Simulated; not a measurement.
# SiC/AlN/NbC: a contact from a semiconductor to a metal, part 3 of 5

Wanted: barrier heights, local density of states and T(E) for SiC/AlN/NbC. The semiconductor is SiC zinc blende(111), undoped, with its far face capped by hydrogen, and the metal is NbC rock salt(111), with AlN zinc blende(111) between them (whole bilayers). After relaxation the nearest pair at the metal is Nb–Al at 3.16 Å, at a slant. The common net has a side of 3.104 Å, which strains the semiconductor by +0.2 %, the layer between by -0.2 % and the metal by -2.5 %, against typed lattice constants near PBE's. The first steps treat the bulk crystals alone.

PBE DFT, plane waves, PAW files (the session's first sound run).

So far. Step 4 (Relaxing the interfaces): The largest force component on a free atom ends at 0.022 eV/Å. At one or more of this run's solves the program warned of density in the dipole ramp over its bound, where dipole, forces and levels can be off.

## 5. T(E) from the semiconductor into the metal, atomic planes in the barrier 4, gap between the electrodes 7.71 Å

This step: PBE DFT, plane waves, PAW files; ballistic transmission by layer matching between semi-infinite leads.

System of this step: SiC/AlN/NbC. The cell holds 32 atoms: 13 C, 7 Si, 2 N, 2 Al, 7 Nb and 1 H. Its edges and angles: a = 3.104 Å, b = 3.104 Å, c = 54.278 Å, α = 90.0°, β = 90.0°, γ = 120.0°. Regions: left electrode, 14 atoms (7 C and 7 Si); barrier, 4 atoms (2 N and 2 Al); right electrode, 13 atoms (7 Nb and 6 C). Vacuum lies along c.

The semiconductor is one lead and the metal the other. The lead's open channels mark its band edges against the Fermi level.

Input file input.yaml:

```yaml
crystal:
  lattice:
    - [3.104, 0.0, 0.0]
    - [-1.552, 2.6881428533, 0.0]
    - [0.0, 0.0, 54.2782566043]
  atoms:
    - { symbol: C, position: [0.66666667, 0.33333333, 0.1492310274] }
    - { symbol: Si, position: [0.0, 0.0, 0.1608489562] }
    - { symbol: C, position: [0.0, 0.0, 0.1957964] }
    - { symbol: Si, position: [0.33333333, 0.66666667, 0.2074143288] }
    - { symbol: C, position: [0.33333333, 0.66666667, 0.2423617725] }
    - { symbol: Si, position: [0.66666667, 0.33333333, 0.2539797013] }
    - { symbol: C, position: [0.66666667, 0.33333333, 0.2889271451] }
    - { symbol: Si, position: [0.0, 0.0, 0.3005450739] }
    - { symbol: C, position: [0.0, 0.0, 0.3354925177] }
    - { symbol: Si, position: [0.33333333, 0.66666667, 0.3471104465] }
    - { symbol: C, position: [0.33333333, 0.66666667, 0.3820578902] }
    - { symbol: Si, position: [0.66666667, 0.33333333, 0.393675819] }
    - { symbol: C, position: [0.66666667, 0.33333333, 0.4288516944] }
    - { symbol: Si, position: [0.0, 0.0, 0.4398700007] }
    - { symbol: "N", position: [0.0, 0.0, 0.4730076054] }
    - { symbol: Al, position: [0.33333333, 0.66666667, 0.4859036936] }
    - { symbol: "N", position: [0.33333333, 0.66666667, 0.5200508774] }
    - { symbol: Al, position: [0.66666667, 0.33333333, 0.5339168761] }
    - { symbol: Nb, position: [0.0, 0.0, 0.5818868771] }
    - { symbol: C, position: [0.33333333, 0.66666667, 0.6039329782] }
    - { symbol: Nb, position: [0.66666667, 0.33333333, 0.6288113417] }
    - { symbol: C, position: [0.0, 0.0, 0.653033699] }
    - { symbol: Nb, position: [0.33333333, 0.66666667, 0.6772560563] }
    - { symbol: C, position: [0.66666667, 0.33333333, 0.7014784136] }
    - { symbol: Nb, position: [0.0, 0.0, 0.7257007709] }
    - { symbol: C, position: [0.33333333, 0.66666667, 0.7499231281] }
    - { symbol: Nb, position: [0.66666667, 0.33333333, 0.7741454854] }
    - { symbol: C, position: [0.0, 0.0, 0.7983678427] }
    - { symbol: Nb, position: [0.33333333, 0.66666667, 0.8225902] }
    - { symbol: C, position: [0.66666667, 0.33333333, 0.8468125573] }
    - { symbol: Nb, position: [0.0, 0.0, 0.8710349146] }
    - { symbol: H, position: [0.66666667, 0.33333333, 0.1289650854] }
kpoints:
  mp_grid: { grid: [12, 12, 1] }
scf:
  occupations: { method: fermi_dirac, width: 0.1 }
  max_iter: 150
hamiltonian:
  xc: pbe
efield:
  axis: 3
  dipole_correction: true
output:
  transmission:
    kmesh: [18, 18]
    e_range: [-2.5, 2.5]
    de: 0.05
    leads: [[5, 7], [24, 26]]
  dos: { projected: true, e_range: [-6, 5], de: 0.05 }
  write_potential: true
  write_density: true
  volumetric_format: npy
  elf: true
```

The run is started by

```console
> dft run input.yaml --threads 4 --pin off --max-ram 16384MiB --backend cpu --events-out ev --progress --plain --runs-dir out
```

Numbers of over 12 decimals in the logs are rounded to 6 here.

What it wrote:

```text
[...]
Crystal: 32 atoms, lattice volume = 452.898 Å³
Basis set: ecut = 420 eV, 8809 PW (Γ)
Bands: 126, of which v1, the nominal top of the filled ones, is band 94 counted from 1 (93 counted from 0)
Symmetry: 6 space group operations
[...]
k-points: 19 of 144 (time reversal used)
[...]
SCF iter   1: F=—  HF=-41451.155890 eV  |F-HF|=—  |Δ(HF+E_count)|=         —  Δρ=7.43e-3  dr2=7.09e0  ethr=1.77e-3  p=-0.082 e·Å  D=-3.28e-2 V/Å  ΔV_dip=1.78 eV  dr2_dipole=2.82e-1  V_vac-E_F(+/−)=4.70/2.91 eV  ⟨swp⟩=10.4  Hψ=12660  notcnv=0  defer=84
[...]
SCF iter  25: F=-41450.933326 eV  HF=-41450.933326 eV  |F-HF|=7.15e-8  |Δ(HF+E_count)|=   2.34e-8  Δρ=7.27e-7  dr2=3.68e-8  ethr=5.32e-11  p=-0.085 e·Å  D=-3.40e-2 V/Å  ΔV_dip=1.85 eV  dr2_dipole=3.72e-8  V_vac-E_F(+/−)=4.60/2.77 eV  ⟨swp⟩=21.8  Hψ=10015  notcnv=0
[...]
SCF 1 converged in 25 iterations: F = -41450.933326 eV  dr2 = 3.68e-8
[...]
transmission: 174 of 1739 steps passed
transmission: 350 of 1739 steps passed
[...]
transmission: 1739 of 1739 steps passed
WARN: The output density's exchange-correlation potential varies sharply where the density is thin. Do not read a vacuum level from v_tot or v_xc, or from such a field of the output density. On a cell that repeats whose density bears no net charge and no dipole along the vacuum's axis use v_es (v_loc + v_h of the components); under efield.dipole_correction with no amplitude use v_es + v_field, which holds any externa [...]
SCF converged after 25 iterations
Free energy (F): -41450.933326 eV
[...]
Internal energy: -41450.698595 eV  (E = F + TS)
E sigma→0 (E₀):  -41450.815961 eV
Entropy (-TS):   -0.234731 eV (-7.335 meV/atom)
Fermi energy:    9.876714 eV
Dipole field:    D = -0.034214 V/Å  (p = -0.085632 e·Å, saw-weighted, corrected)
Work function:   Φ+ = 4.6021 eV (in doubt: plateau slope 1.0e-1 eV/Å)   Φ− = 2.7604 eV
[...]
--- Band table (eV; the first three rows and the last of 19) ---
  k-point 0: bands = [... 90 lower, 8.8391, 8.8391, 9.4233, 9.4569, 9.4569, 9.8470, 9.8470, 9.9297, ... 28 higher]
  k-point 1: bands = [... 90 lower, 8.6126, 9.0377, 9.0956, 9.3497, 9.4980, 9.6578, 10.0171, 10.0727, ... 28 higher]
  k-point 2: bands = [... 90 lower, 8.4273, 8.8590, 9.1414, 9.4570, 9.4980, 9.8887, 9.9256, 10.3235, ... 28 higher]
  k-point 18: bands = [... 90 lower, 9.2400, 9.4405, 10.6843, 10.8525, 10.9042, 10.9117, 11.1248, 11.4572, ... 28 higher]
--- Transmission ---
  basis      : 73 plane waves across, 47 finite elements along
  points     : 37, standing for a mesh of 18 x 18
  energies   : 101 from -2.500000 to 2.500000 eV about the Fermi level, 0.050000 eV apart; the leads are filled to 0.000000 eV, and channels, transmission and decay are at 0.000000 eV
  crystal 0  : C1Si1, at the sites [5, 7], period 2.5275 Å, over 15.16 Å; its Hamiltonian steps by up to 99.6 meV: too much for a lead, lay more layers or, if its atoms are ordered, name the step of that order
    offset         : up to 0.0000 Å between an atom of the period and one for which it stands
    channels       : 2.777778e-2 a spin
    conductance    : none, the energies end too early or step too widely for 300 K: set another output.transmission.e_range or a lower de, or, where they end at an eighth of basis.ecutwfc, a higher one
    slowest decay  : 0.0806 /Å at (0.4444, 0.0556)
  crystal 1  : Nb1C1, at the sites [24, 26], period 2.6295 Å, over 14.46 Å; its Hamiltonian steps by up to 15.1 meV
[...]
channels       : 1.129630e0 a spin
[...]
slowest decay  : 0.1083 /Å at (0.3333, 0.2778)
  junction   : crystal 0 to crystal 1, 16.95 to 39.26 Å
    transmission   : 2.928089e-3 a spin
[...]
```

It took 2.6 min on 4 threads of Arm Neoverse V2, shared host; peak memory 2.2 GiB; 9.9 min of CPU time.

Numbers from this step:

```
free energy                                         : -41450.9333 eV
Fermi energy                                        : 9.877 eV
level to which the leads are filled                 : 0 eV from the Fermi level
transmission at the Fermi level (a spin, zone mean) : 0.002928
channels of the lower lead                          : 0.02778
channels of the upper lead                          : 1.130
potential step in the lower lead                    : 99.6 meV
potential step in the upper lead                    : 15.1 meV
```

One spin. Transmission, zone mean against energy, zero at the Fermi level:

energy (eV), transmission, zone mean and a bar:
```
    -2.50      0.010 ###
    -2.35      0.003 #
    -2.25      0.003 #
    -2.10      0.004 #
    -1.95      0.007 ##
    -1.80      0.016 ####
    -1.75      0.016 ####
    -1.70      0.011 ###
    -1.55      0.000 
    -1.40      0.000 
    -1.30      0.000 
    -1.15      0.000 
    -1.00      0.000 
    -0.90      0.000 
    -0.75      0.000 
    -0.60      0.000 
    -0.45      0.000 
    -0.35      0.000 
    -0.20      0.000 
    -0.05      0.001 
     0.00      0.003 #
     0.05      0.005 #
     0.20      0.028 #######
     0.35      0.082 ######################
     0.40      0.090 ########################
     0.45      0.075 ####################
     0.60      0.038 ##########
     0.75      0.025 #######
     0.90      0.019 #####
     1.00      0.022 ######
     1.15      0.015 ####
     1.30      0.025 #######
     1.40      0.028 #######
     1.55      0.039 ##########
     1.70      0.064 #################
     1.80      0.058 ###############
     1.95      0.076 ####################
     2.05      0.092 ########################
     2.10      0.079 #####################
     2.25      0.072 ###################
     2.35      0.113 ##############################
     2.40      0.114 ##############################
     2.50      0.099 ##########################
```

One spin. Open channels, zone mean against energy, zero at the Fermi level:

| energy (eV) | lower lead | upper lead |
| --- | --- | --- |
| -2.50 | 0.972 | 0.704 |
| -2.35 | 0.75 | 0.574 |
| -2.25 | 0.657 | 0.444 |
| -2.10 | 0.509 | 0.444 |
| -1.95 | 0.435 | 0.315 |
| -1.80 | 0.287 | 0.352 |
| -1.70 | 0.157 | 0.312 |
| -1.55 | 0.0648 | 0.404 |
| -1.40 | 0 | 0.525 |
| -1.30 | 0 | 0.580 |
| -1.15 | 0 | 0.676 |
| -1.00 | 0 | 0.787 |
| -0.90 | 0 | 0.880 |
| -0.75 | 0 | 0.917 |
| -0.60 | 0 | 0.892 |
| -0.45 | 0 | 1.08 |
| -0.35 | 0 | 1.08 |
| -0.20 | 0 | 1.15 |
| -0.05 | 0.00926 | 1.09 |
| 0.00 | 0.0278 | 1.13 |
| 0.05 | 0.0278 | 1.17 |
| 0.20 | 0.0648 | 1.31 |
| 0.35 | 0.120 | 1.37 |
| 0.45 | 0.120 | 1.40 |
| 0.60 | 0.139 | 1.40 |
| 0.75 | 0.176 | 1.43 |
| 0.90 | 0.213 | 1.56 |
| 1.00 | 0.306 | 1.75 |
| 1.15 | 0.306 | 1.69 |
| 1.30 | 0.343 | 1.69 |
| 1.40 | 0.361 | 1.60 |
| 1.55 | 0.472 | 1.71 |
| 1.70 | 0.528 | 1.80 |
| 1.80 | 0.528 | 1.97 |
| 1.95 | 0.602 | 2.16 |
| 2.10 | 0.639 | 2.07 |
| 2.25 | 0.713 | 1.76 |
| 2.35 | 0.806 | 1.65 |
| 2.50 | 0.898 | 1.55 |

Transmission over k1 and k2. At 0.0000 eV from the Fermi level.

Ten even steps from '0' (0.000) to '9' (0.152):
```
050000000500000000
000000000000000000
000000000000000000
000000000000000000
000000000000000000
000000000000000000
000000000000000000
000000000000000000
950000000000000005
000000000000000000
000000000000000000
000000000000000000
000000000000000000
000000000000000000
000000000000000000
000000000000000000
000000000500000005
900000000900000000
```
Columns: k1 (b1) from -0.5 to 0.444; rows upwards: k2 (b2) from -0.5 to 0.444.

Projected DOS an atom over height of the atomic layer and energy from the Fermi level. Layers: H C Si C Si C Si C Si C Si C Si C Si N Al N Al Nb C Nb C Nb C Nb C Nb C Nb C Nb; projections on atoms miss part of the total, and the computed bands can run out at the top of the range; a column is the mean of 2 neighbouring layers, the last of those left over.

Ten even steps from '0' (0.00 states/eV) to '9' (1.67 states/eV), each cell a mean:
```
0100000002110101
1111111112111112
1211112212222222
1112221122578865
0000011114544454
0000000004555555
0000000103444447
0000000002223333
0000000002233323
0000000004122213
0000000003121216
0000000002111115
0000000004111113
1000000015211111
1112110000000000
2333221020011111
2332332131222223
1323333223533346
1333333443999996
1232333432767764
2222222311223232
2122222321222221
```
Columns: height of the atomic layer (Å) from 7.55 to 46.6 (not evenly spaced); rows upwards: energy from the Fermi level (eV) from -6 to 5.

ELF in the ca plane at fractional y = 0.333, with atoms of C and Si and Al and Nb and H within 0.2 Å of it. It is the smooth field of the valence electrons, not physical close to the nuclei.

Values, 5 rows by 16 columns, each cell a mean:
```
0.35 0.18 0.43 0.47 0.64 0.74 0.43 0.20 0.26 0.18 0.38 0.27 0.64 0.26 0.27 0.35
0.06 0.06 0.23 0.24 0.83 0.35 0.42 0.04 0.08 0.09 0.08 0.22 0.83 0.46 0.24 0.48
0.33 0.18 0.43 0.46 0.64 0.73 0.43 0.19 0.25 0.18 0.37 0.28 0.64 0.26 0.28 0.37
0.82 0.44 0.54 0.62 0.21 0.55 0.35 0.62 0.58 0.34 0.67 0.34 0.27 0.26 0.39 0.46
0.82 0.44 0.54 0.62 0.19 0.54 0.35 0.62 0.59 0.34 0.67 0.34 0.26 0.28 0.40 0.46
```
Columns run along c (16.0 Å, from fractional 0.33 to 0.63 of the cell), rows up along a (3.1 Å). Atoms in or near the plane, at fractional coordinates: Si at (0.39, 0.67), C at (0.43, 0.67), Al at (0.53, 0.67).

Valence density in the ca plane at fractional y = 0.333, with atoms of C and Si and Al and Nb and H within 0.2 Å of it. It is the smooth field of the valence electrons, not physical close to the nuclei.

Ten steps, logarithmic in the rise over the least value, from '0' (0.1 e/Å³) to '9' (4.2 e/Å³), each cell a mean:
```
34332234554445665422233211234332222334444457
12211134433567776420011100122211233333333469
01100123312567887420000000012000233333223479
12211134433556776421111100123211233333333469
34432234554345665422333321234432222334444456
55543345543223444333455422345442222346655544
66643345543112344334565432345542112356665544
55543344543223454333455422344442222345555544
```
Columns run along c (16.0 Å, from fractional 0.33 to 0.63 of the cell), rows up along a (3.1 Å). Atoms in or near the plane, at fractional coordinates: Si at (0.39, 0.67), C at (0.43, 0.67), Al at (0.53, 0.67).

Electrostatic potential energy in the ca plane at fractional y = 0.333, with atoms of C and Si and Al and Nb and H within 0.2 Å of it. With pseudopotentials it is smooth inside the atoms' cores, unlike the true potential.

Ten even steps from '0' (-41 eV) to '9' (12 eV), each cell a mean:
```
99999998645898778999999999998766899998899975
99999996100585116999999999997677689999999850
99999985000373004999999999986788689999999840
99999996201586227999999999997676699999999850
99999998756899888999999899998767899998899985
98789999999999987889988789999999999976688998
87778999999999977789987779999999999875578999
98889999888999987899998889999989999976789998
```
Columns run along c (16.0 Å, from fractional 0.33 to 0.63 of the cell; values clipped at the 3rd and 97th percentile), rows up along a (3.1 Å). Atoms in or near the plane, at fractional coordinates: Si at (0.39, 0.67), C at (0.43, 0.67), Al at (0.53, 0.67).

The semiconductor's channels close between -1.50 and -0.10 eV. In the worse lead the potential repeats within 100 meV, which the program flags as too much for a lead, so a field runs through the lead, as a polar stacking gives, or the lead is short. At one or more of this run's solves the program warned of density in the dipole ramp over its bound, where dipole, forces and levels can be off.

(Continued in part 4 of 5.)

[Logs are printed without paths, hosts, clocks, repeated set-up lines and the standing remarks that a program may print on its own settings, such as how far it seeks lower states.]

[Hosts, paths, dates, database ids (printed as entryN), source tags and the programs' standing remarks are cut or masked in the printed files.]
